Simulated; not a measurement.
# The 1T-SbSI bilayer (AA) between two gates

How does the 1T-SbSI bilayer (AA) take up charge from its gate?

Method: plane-wave DFT, PBE-D3(BJ), built-in PAW, in the first sound run; inputs show where later runs differ.

## (1) The starting structure

The cell holds 6 atoms: 2 I, 2 Sb and 2 S. Cell: a = 4.137 Å, b = 4.137 Å, c = 48.794 Å, α = 90.0°, β = 90.0°, γ = 120.0°. Regions: layer 1: 1T-SbSI, 3 atoms (1 I, 1 Sb and 1 S); layer 2: 1T-SbSI, 3 atoms (1 I, 1 Sb and 1 S). Vacuum lies along c.

## (2) Relaxation

The starting cell is a guess, so the in-plane lattice and the atoms are relaxed first, with the slab cut off from its images along the normal.

File input.yaml:

```yaml
crystal:
  lattice:
    - [4.137, 0.0, 0.0]
    - [-2.0685, 3.5827470955, 0.0]
    - [0.0, 0.0, 48.7938528992]
  atoms:
    - { symbol: I, position: [0.6666666667, 0.3333333333, 0.4088629779] }
    - { symbol: Sb, position: [0.0, 0.0, 0.4456730018] }
    - { symbol: S, position: [0.3333333333, 0.6666666667, 0.4677213439] }
    - { symbol: I, position: [0.6666666667, 0.3333333333, 0.5322786561] }
    - { symbol: Sb, position: [0.0, 0.0, 0.56908868] }
    - { symbol: S, position: [0.3333333333, 0.6666666667, 0.5911370221] }
  periodic: [true, true, false]
kpoints:
  mp_grid: { grid: [12, 12, 1] }
hamiltonian:
  xc: pbe
  dispersion: d3bj
scf:
  occupations: { method: fermi_dirac, width: 0.05 }
  convergence: { dr2_threshold: 1.0e-09 }
relax:
  f_tol: 0.004
  max_steps: 90
  cell: {}
output:
  write_potential: true
  write_density: true
  volumetric_format: npy
```

Launch:

```sh
$ dft run input.yaml --threads 4 --pin off --max-ram 12288MiB --backend cpu --events-out ev --progress --plain --runs-dir out
```

Numbers of over 12 decimals in the logs are rounded to 6 here.

The log of the run:

```text
Warning: relax.cell: scf.convergence.dr2_threshold = 1e-9 eV is looser than the 1.68077736501e-10 eV advised for a relaxation that steers and ends on the stress (1e-10 eV for each atom of the cell: 6, times the square of relax.cell.stress_2d_tol = 0.05 N/m over 18.9 Å (the atoms' height at the walk's start and 5 Å past either face), 2.646e-2 GPa, over a crystal's default 0.05). What an SCF threshold leaves in a stress goes as its square root, and in the free energy as the threshold itself, and one threshold admits the most on a small cell: [figures from the program's tests cut] Set scf.convergence.dr2_threshold to 1.68077736501e-10 eV or tighter. [rest of the remark cut]
Engine: dft, aarch64-unknown-linux-gnu
Pseudopotentials: kind: paw
Pseudopotential: I, paw, valence charge 17, recommended cutoff 420 eV (normal), I.paw
Pseudopotential: Sb, paw, valence charge 15, recommended cutoff 420 eV (normal), Sb.paw
Pseudopotential: S, paw, valence charge 6, recommended cutoff 420 eV (normal), S.paw
Functional definition: PBE
  parameter kappa = 0.804
  parameter beta = 0.066725
  exchange = pbe_x(kappa = kappa, mu = beta*pi^2/3)
  correlation = pbe_c(beta = beta)
Crystal: 6 atoms, lattice volume = 723.214 Å³
Basis set: ecut = 420 eV, 13939 PW (Γ), exchange–correlation on 60×60×720 points (8 copies of the dense FFT grid, shifted against one another)
Bands: 46, of which v1, the nominal top of the filled ones, is band 38 counted from 1 (37 counted from 0)
Symmetry: 6 space group operations
Space group: P3m1 (ITA 156), of the structure as read, at distance tolerance 9.0e-5 Å
k-points: 19 of 144 (time reversal used)
Non-local potential: I, projectors of the file, l = 0: 2, l = 1: 2, l = 2: 2, l = 3: 2
Non-local potential: Sb, projectors of the file, l = 0: 2, l = 1: 2, l = 2: 2, l = 3: 2
Non-local potential: S, projectors of the file, l = 0: 2, l = 1: 2, l = 2: 2
PAW form: soft (Blöchl's): semilocal exchange-correlation on the pseudo side does not see the compensation charge
PAW one-centre angular grid: I, 590 points (default); XC on 64 Gauss nodes
PAW one-centre angular grid: Sb, 590 points (default); XC on 64 Gauss nodes
PAW one-centre angular grid: S, 110 points (default); XC on 64 Gauss nodes
Initial density: superposition of atomic densities (neutral atoms: chi_scale 0, normalization atom), corrected by the library's trained network
Initial wavefunctions: pseudopotential atomic-orbital guess
Functional: x = pbe(κ = 0.804, μ = 0.219515), c = pbe(β = 0.066725)
SCF iter   1: F=—  HF=-29801.514541 eV  |F-HF|=—  |Δ(HF+E_count)|=         —  Δρ=9.91e-4  dr2=9.29e-2  ethr=1.77e-3  ⟨swp⟩=19.5  Hψ=6073  notcnv=0  defer=3
preconditioner: auto → Resta (q_TF=auto, 1.874 Å⁻¹)  ε∞=1.8  [insulator: Δε(μ)=0.752 eV  Ē_g=9.167 eV  σ=0.050 eV  W_gap=1.00  n_scr=94 (ndim 8)  ℏωp=8.3 eV  f_vac=0.742  D(μ)=0.00/eV (n_scr^D=0)  ε∞_Penn≈1.8  vacuum switching on, ρ_ref=6.1e-3 e/Å³]
SCF iter   2: F=—  HF=-29801.521683 eV  |F-HF|=—  |Δ(HF+E_count)|=   7.14e-3  Δρ=1.78e-3  dr2=2.57e-1  ethr=1.22e-4  ⟨swp⟩=4.7  Hψ=1925  notcnv=0  defer=39
preconditioner: auto → LDOS  [metal: Δε(μ)=0.113 eV  Ē_g=9.145 eV  σ=0.050 eV  W_gap=0.42  n_scr=94 (ndim 8)  ℏωp=8.3 eV  f_vac=0.742  D(μ)=0.24/eV (n_scr^D=2)  β→1.0]
SCF iter   3: F=—  HF=-29801.517082 eV  |F-HF|=—  |Δ(HF+E_count)|=   4.60e-3  Δρ=1.49e-3  dr2=1.59e-1  ethr=1.22e-4  ⟨swp⟩=5.9  Hψ=2102  notcnv=0  defer=39
SCF iter   4: F=—  HF=-29801.503752 eV  |F-HF|=—  |Δ(HF+E_count)|=   1.33e-2  Δρ=8.02e-4  dr2=3.04e-2  ethr=1.22e-4  ⟨swp⟩=3.2  Hψ=1194  notcnv=0  defer=38
SCF iter   5: F=—  HF=-29801.499814 eV  |F-HF|=—  |Δ(HF+E_count)|=   3.94e-3  Δρ=2.56e-4  dr2=3.59e-3  ethr=4.00e-5  ⟨swp⟩=3.0  Hψ=1379  notcnv=0  defer=38
SCF iter   6: F=—  HF=-29801.499444 eV  |F-HF|=—  |Δ(HF+E_count)|=   3.70e-4  Δρ=5.96e-5  dr2=3.78e-5  ethr=4.73e-6  ⟨swp⟩=2.8  Hψ=1267  notcnv=0  defer=38
SCF iter   7: F=—  HF=-29801.499395 eV  |F-HF|=—  |Δ(HF+E_count)|=   4.91e-5  Δρ=2.43e-5  dr2=7.34e-6  ethr=4.98e-8  ⟨swp⟩=3.8  Hψ=1753  notcnv=0  defer=38
SCF iter   8: F=—  HF=-29801.499391 eV  |F-HF|=—  |Δ(HF+E_count)|=   3.77e-6  Δρ=8.13e-6  dr2=5.70e-7  ethr=9.65e-9  ⟨swp⟩=2.6  Hψ=1122  notcnv=0  defer=38
SCF iter   9: F=—  HF=-29801.499428 eV  |F-HF|=—  |Δ(HF+E_count)|=   3.66e-5  Δρ=2.22e-6  dr2=5.53e-8  ethr=7.50e-10  ⟨swp⟩=3.4  Hψ=1778  notcnv=0  defer=39
SCF iter  10: F=—  HF=-29801.499428 eV  |F-HF|=—  |Δ(HF+E_count)|=   4.19e-8  Δρ=6.15e-7  dr2=6.37e-9  ethr=7.27e-11  ⟨swp⟩=2.8  Hψ=1396  notcnv=0  defer=39
SCF iter  11: F=-29801.499428 eV  HF=-29801.499428 eV  |F-HF|=1.00e-9  |Δ(HF+E_count)|=   3.26e-9  Δρ=1.79e-7  dr2=4.38e-10  ethr=1.32e-12  ⟨swp⟩=10.1  Hψ=6903  notcnv=0
SCF 1 converged in 11 iterations: F = -29801.499428 eV  dr2 = 4.38e-10
  greatest PAW one-centre occupation: 0.999 electrons in one spin orbital (limit 2), on the I atom at site 3 (counted from 0), in its partial waves of l = 2
relax step   1: F+E_penalty+E_count = -29801.49942810 eV  Δ(F+E_penalty+E_count) = +0.000e0 eV  max|allowed force component| = 1.817e0 eV/Å  Δτ_max = 0.0000 Å  P = +4.635 N/m  Ω = 723.214 Å³  fix = [c, alpha, beta]  reactions: c +0.000 N/m  (11 SCF iters, accepted)
Crystal: 6 atoms, lattice volume = 727.687 Å³
Basis set: ecut = 420 eV, 14041 PW (Γ), exchange–correlation on 60×60×720 points (8 copies of the dense FFT grid, shifted against one another)
Initial density: handed on by an earlier stage of this run
Initial wavefunctions: those handed on with the density
iter 1 solved again at ethr=8.91e-4 eV; its pass at ethr=3.10e-3 eV (dr2=6.77e-1 eV) is discarded
SCF iter   1: F=—  HF=-29802.201424 eV  |F-HF|=—  |Δ(HF+E_count)|=         —  Δρ=3.59e-3  dr2=6.68e-1  ethr=8.91e-4  ⟨swp⟩=2.2  Hψ=5797  notcnv=0
preconditioner: auto → Resta (q_TF=auto, 1.872 Å⁻¹)  ε∞=1.9  [insulator: Δε(μ)=0.813 eV  Ē_g=8.802 eV  σ=0.050 eV  W_gap=1.00  n_scr=94 (ndim 8)  ℏωp=8.3 eV  f_vac=0.736  D(μ)=0.00/eV (n_scr^D=0)  ε∞_Penn≈1.9  vacuum switching on, ρ_ref=5.6e-3 e/Å³]
SCF iter   2: F=—  HF=-29802.411743 eV  |F-HF|=—  |Δ(HF+E_count)|=   2.10e-1  Δρ=5.91e-3  dr2=3.61e0  ethr=8.79e-4  ⟨swp⟩=5.3  Hψ=2441  notcnv=0  defer=25  recentre
SCF iter   3: F=—  HF=-29802.140026 eV  |F-HF|=—  |Δ(HF+E_count)|=   2.72e-1  Δρ=1.98e-3  dr2=8.22e-2  ethr=8.79e-4  ⟨swp⟩=4.4  Hψ=1592  notcnv=0  defer=37
SCF iter   4: F=—  HF=-29802.130078 eV  |F-HF|=—  |Δ(HF+E_count)|=   9.95e-3  Δρ=5.54e-4  dr2=1.25e-2  ethr=1.08e-4  ⟨swp⟩=3.4  Hψ=1545  notcnv=0  defer=37
[...]
SCF iter  11: F=—  HF=-29802.247462 eV  |F-HF|=—  |Δ(HF+E_count)|=   4.07e-9  Δρ=5.59e-7  dr2=8.95e-9  ethr=3.27e-11  ⟨swp⟩=3.1  Hψ=1740  notcnv=0  defer=4
SCF iter  12: F=-29802.247462 eV  HF=-29802.247462 eV  |F-HF|=1.60e-10  |Δ(HF+E_count)|=  5.42e-10  Δρ=2.05e-7  dr2=9.01e-10  ethr=1.32e-12  ⟨swp⟩=10.6  Hψ=6724  notcnv=0
SCF 3 converged in 12 iterations: F = -29802.247462 eV  dr2 = 9.01e-10
relax step   3: F+E_penalty+E_count = -29802.24746241 eV  Δ(F+E_penalty+E_count) = -1.185e-1 eV  max|allowed force component| = 1.916e-1 eV/Å  Δτ_max = 0.1929 Å  P = -1.308 N/m  Ω = 706.914 Å³  energy of the carried Pulay correction = +5.963e-4 eV  fix = [c, alpha, beta]  reactions: c -0.000 N/m  (12 SCF iters, accepted)
[...]
relax step   4: F+E_penalty+E_count = -29802.28055945 eV  Δ(F+E_penalty+E_count) = -3.310e-2 eV  max|allowed force component| = 1.205e-1 eV/Å  Δτ_max = 0.1475 Å  P = -0.472 N/m  Ω = 688.271 Å³  energy of the carried Pulay correction = +1.295e-3 eV  fix = [c, alpha, beta]  reactions: c -0.000 N/m  (14 SCF iters, accepted)
[...]
relax step   5: F+E_penalty+E_count = -29802.28358205 eV  Δ(F+E_penalty+E_count) = -3.023e-3 eV  max|allowed force component| = 3.924e-2 eV/Å  Δτ_max = 0.0283 Å  P = +0.060 N/m  Ω = 684.617 Å³  energy of the carried Pulay correction = +1.434e-3 eV  fix = [c, alpha, beta]  reactions: c +0.000 N/m  (10 SCF iters, accepted)
[...]
relax step   6: F+E_penalty+E_count = -29802.28392175 eV  Δ(F+E_penalty+E_count) = -3.397e-4 eV  max|allowed force component| = 1.940e-3 eV/Å  Δτ_max = 0.0170 Å  P = +0.017 N/m  Ω = 684.131 Å³  energy of the carried Pulay correction = +1.453e-3 eV  fix = [c, alpha, beta]  reactions: c +0.000 N/m  (10 SCF iters, accepted)
Basis set: ecut = 420 eV, 13447 PW (Γ), exchange–correlation on 54×54×720 points (8 copies of the dense FFT grid, shifted against one another)
Initial wavefunctions: pseudopotential atomic-orbital guess (no wavefunctions were taken with the density)
iter 1 solved again at ethr=2.55e-6 eV; its pass at ethr=3.10e-3 eV (dr2=1.94e-3 eV) is discarded
SCF iter   1: F=—  HF=-29802.282521 eV  |F-HF|=—  |Δ(HF+E_count)|=         —  Δρ=2.27e-5  dr2=5.51e-7  ethr=2.55e-6  ⟨swp⟩=4.8  Hψ=8883  notcnv=0
eigensolver tolerance schedule: the retry pair's looser diagonalisation over-reported the residual by 3513.67 of it (diagonalisation noise at an unbounded share of the residual, at the tolerance the schedule requests for it); recorded, not acted on — ethr = c·dr2/N_el stays at c = 1.0e-1
preconditioner: auto → Resta (q_TF=auto, 1.892 Å⁻¹)  ε∞=2.0  [insulator: Δε(μ)=1.326 eV  Ē_g=8.729 eV  σ=0.050 eV  W_gap=1.00  n_scr=82 (ndim 8)  ℏωp=8.5 eV  f_vac=0.721  D(μ)=0.00/eV (n_scr^D=0)  ε∞_Penn≈2.0  vacuum switching on, ρ_ref=5.5e-3 e/Å³]
SCF iter   2: F=—  HF=-29802.282548 eV  |F-HF|=—  |Δ(HF+E_count)|=   2.73e-5  Δρ=1.10e-5  dr2=3.85e-7  ethr=7.26e-10  ⟨swp⟩=5.5  Hψ=2977  notcnv=0
SCF iter   3: F=—  HF=-29802.282548 eV  |F-HF|=—  |Δ(HF+E_count)|=   4.36e-7  Δρ=6.62e-6  dr2=2.34e-6  ethr=5.07e-10  ⟨swp⟩=3.3  Hψ=1580  notcnv=0  recentre
SCF iter   4: F=—  HF=-29802.282548 eV  |F-HF|=—  |Δ(HF+E_count)|=   1.15e-7  Δρ=2.02e-6  dr2=1.51e-8  ethr=5.07e-10  ⟨swp⟩=2.2  Hψ=1032  notcnv=0
SCF iter   5: F=—  HF=-29802.282548 eV  |F-HF|=—  |Δ(HF+E_count)|=   1.31e-8  Δρ=5.95e-7  dr2=4.56e-9  ethr=1.98e-11  ⟨swp⟩=3.2  Hψ=1545  notcnv=0
SCF iter   6: F=—  HF=-29802.282548 eV  |F-HF|=—  |Δ(HF+E_count)|=  8.73e-10  Δρ=3.95e-7  dr2=7.73e-9  ethr=6.00e-12  ⟨swp⟩=2.6  Hψ=1269  notcnv=0
SCF iter   7: F=-29802.282548 eV  HF=-29802.282548 eV  |F-HF|=8.95e-10  |Δ(HF+E_count)|=  3.86e-10  Δρ=1.80e-7  dr2=8.43e-10  ethr=1.32e-12  ⟨swp⟩=13.9  Hψ=6386  notcnv=0
SCF 7 converged in 7 iterations: F = -29802.282548 eV  dr2 = 8.43e-10
relax step   7: F+E_penalty+E_count = -29802.28254830 eV  Δ(F+E_penalty+E_count) = +1.373e-3 eV  max|allowed force component| = 2.112e-3 eV/Å  Δτ_max = 0.0000 Å  P = +0.016 N/m  Ω = 684.131 Å³  fix = [c, alpha, beta]  reactions: c +0.000 N/m  stress off target by 1.61e-2 N/m on what of the cell is left free  SCF on the basis re-selected at this cell (its energy is not comparable with the rows above)  (7 SCF iters)
basis re-selected at this cell: Δ(F+E_penalty+E_count) = +1.373e-3 eV, ΔP = -0.001 N/m vs the last step (what re-selecting the basis moved, of the pressure what is left beyond the Pulay correction that the steps carried, after the strain that the cell walked since its last selection, with what the two solves' SCF thresholds leave and, on support functions, any second-order correction that the steps lacked; it is no measure of the basis error at this ecutwfc). The dense FFT grid was sized anew with the basis: this SCF ran on 27×27×360 points, the steps before it on 30×30×360, so part of this shift can come from that change (see relax.cell in the input reference). [rest of the remark cut]
SCF converged after 7 iterations
Free energy (F): -29802.282548 eV
Harris-Foulkes:  -29802.282548 eV  (|F-HF|=8.95e-10)
Internal energy: -29802.282548 eV  (E = F + TS)
E sigma→0 (E₀):  -29802.282548 eV
Entropy (-TS):   -0.000000 eV (-0.000 meV/atom)
Fermi energy:    -4.961339 eV
--- Per-component energies (eV) ---
  E_band       = -2094.952396
  E_kinetic    = 1000.442929
  E_local      = -310735.417725  (includes V_loc(G=0)·N_el)
  E_nonlocal   = 596.466677
  E_hartree    = 154743.580392
  E_xc         = -726.061856
  E_vxc        = -622.523803  (∫ρ·V_xc dr)
  E_paw        = -19977.772576  (= ΣΔE_a)
  E_vpaw       = -1821.089267  (= ΣTr[D̂ρ^β])
  E_aug_tail   = -0.000020  (compensation charges beyond the density's cutoff)
  E_ewald      = 145298.310564
  E_disp       = -1.830933  (pairwise vdW)
  E_smearing   = -0.000000  (= −TS)
  E_closure    = -0.000000  (closes the sum)
  Σ components = -29802.282548   (vs F -29802.282548, Δ=0.00e0)
--- Forces (eV/Å), atoms counted from 1 ---
  atom   1  I      0.00000000     0.00000000    -0.00059464
  atom   2  Sb     0.00000000     0.00000000    -0.00160888
  atom   3  S      0.00000000    -0.00000000    -0.00099463
  atom   4  I      0.00000000     0.00000000     0.00092977
  atom   5  Sb     0.00000000     0.00000000     0.00015586
  atom   6  S     -0.00000000    -0.00000000     0.00211130
  max |Σ_I F_I| component: 1.22e-6 eV/Å
--- 2D stress c σ (N/m, compression-positive) ---
        0.016121       0.000000      -0.000000
        0.000000       0.016121      -0.000000
       -0.000000      -0.000000       0.000000
  P = ½ c Tr σ = 0.0161 N/m
--- Band table (eV; the first three rows and the last of 19) ---
  k-point 0: bands = [... 34 lower, -6.5278, -6.2698, -6.2698, -6.1393, -4.3690, -3.9079, -3.6769, -3.6769, ... 4 higher]
  k-point 1: bands = [... 34 lower, -6.5587, -6.2960, -6.1630, -5.9026, -4.2078, -3.8711, -3.5750, -3.5589, ... 4 higher]
  k-point 2: bands = [... 34 lower, -6.6574, -6.3812, -6.0132, -5.7138, -4.1613, -3.7751, -3.2726, -3.1723, ... 4 higher]
  k-point 18: bands = [... 34 lower, -7.2749, -7.2357, -6.5470, -6.0314, -2.9608, -2.8790, -2.3380, -2.3096, ... 4 higher]
  the weakly bound empty levels are not read free of the cell's end (no_gap_told)
--- Relaxed structure (6 steps of the walk, 6 accepted, 1 SCFs on fresh bases) ---
  F+E_penalty+E_count = -29802.28254830 eV   max|allowed force component| = 2.112e-3 eV/Å   (the final SCF, on the basis selected at the relaxed cell)
  cell:  # Å, volume = 684.1306 Å³
    - [4.023663, -8.388601044689605e-18, 0]
    - [-2.011832, 3.484595, 0]
    - [0, 0, 48.7938528992]
  atoms:
    - { symbol: I, position: [0.666667, 0.333333, 0.397753] }
    - { symbol: Sb, position: [3.4473919856667717e-18, 0, 0.441724] }
    - { symbol: S, position: [0.333333, 0.666667, 0.468997] }
    - { symbol: I, position: [0.666667, 0.333333, 0.530372] }
    - { symbol: Sb, position: [-4.570660008602732e-18, 0, 0.574324] }
    - { symbol: S, position: [0.333333, 0.666667, 0.601591] }
```

Elapsed: 2 min, on 4 threads of Arm Neoverse V2, shared host; peak memory 1.4 GiB; 7.7 min of CPU time.

The steps of the relaxation:

| step | energy less that of the first step (eV) | largest force component (eV/Å) | volume (Å³) |
| --- | --- | --- | --- |
| 1 | 0.0000 | 1.8169 | 723.21 |
| 2 | -0.6295 | 0.4861 | 727.69 |
| 3 | -0.7480 | 0.1916 | 706.91 |
| 4 | -0.7811 | 0.1205 | 688.27 |
| 5 | -0.7842 | 0.0392 | 684.62 |
| 6 | -0.7845 | 0.0019 | 684.13 |
| 7* | -0.7831 | 0.0021 | 684.13 |

Relaxation steps marked * repeat the geometry before them on a plane-wave basis chosen anew for their cell, so energy and pressure can jump there.

Forces are held to the 6 operations that the run works with; a distortion that breaks them can't arise in this run.

| cell as run | before | after | change |
| --- | --- | --- | --- |
| a (Å) | 4.137 | 4.024 | -2.7 % |
| b (Å) | 4.137 | 4.024 | -2.7 % |

The atoms that moved most (Å, along periodic axes as changes of fractional coordinates times the final cell, across vacuum about the mean position):

| atom | dx | dy | dz | length |
| --- | --- | --- | --- | --- |
| I1 | 0.000 | 0.000 | -0.542 | 0.542 |
| S6 | 0.000 | 0.000 | 0.510 | 0.510 |
| Sb5 | 0.000 | 0.000 | 0.255 | 0.255 |
| Sb2 | 0.000 | 0.000 | -0.193 | 0.193 |
| I4 | 0.000 | 0.000 | -0.093 | 0.093 |
| S3 | 0.000 | 0.000 | 0.062 | 0.062 |

Final coordinates:

```xyz
6
Lattice="4.0237 0.0000 0.0000 -2.0118 3.4846 0.0000 0.0000 0.0000 48.7939" Properties=species:S:1:pos:R:3
I     2.0118    1.1615   19.4079
Sb    0.0000    0.0000   21.5534
S     0.0000    2.3231   22.8842
I     2.0118    1.1615   25.8789
Sb    0.0000    0.0000   28.0235
S     0.0000    2.3231   29.3540
```

The lattice constant a goes from 4.137 to 4.024 Å.

(Part 1 of 4 ends here.)

[Logs are printed without paths, hosts, clocks, repeated set-up lines and the standing remarks that a program may print on its own settings, such as how far it seeks lower states.]

[Hosts, paths, dates, database ids (printed as entryN), source tags and the programs' standing remarks are cut or masked in the printed files.]

[Maps of the electrostatic potential energy from the program leave out the sawtooth potential of an applied field or a dipole correction, so their vacuum need not be flat; planar profiles and work functions include it.]
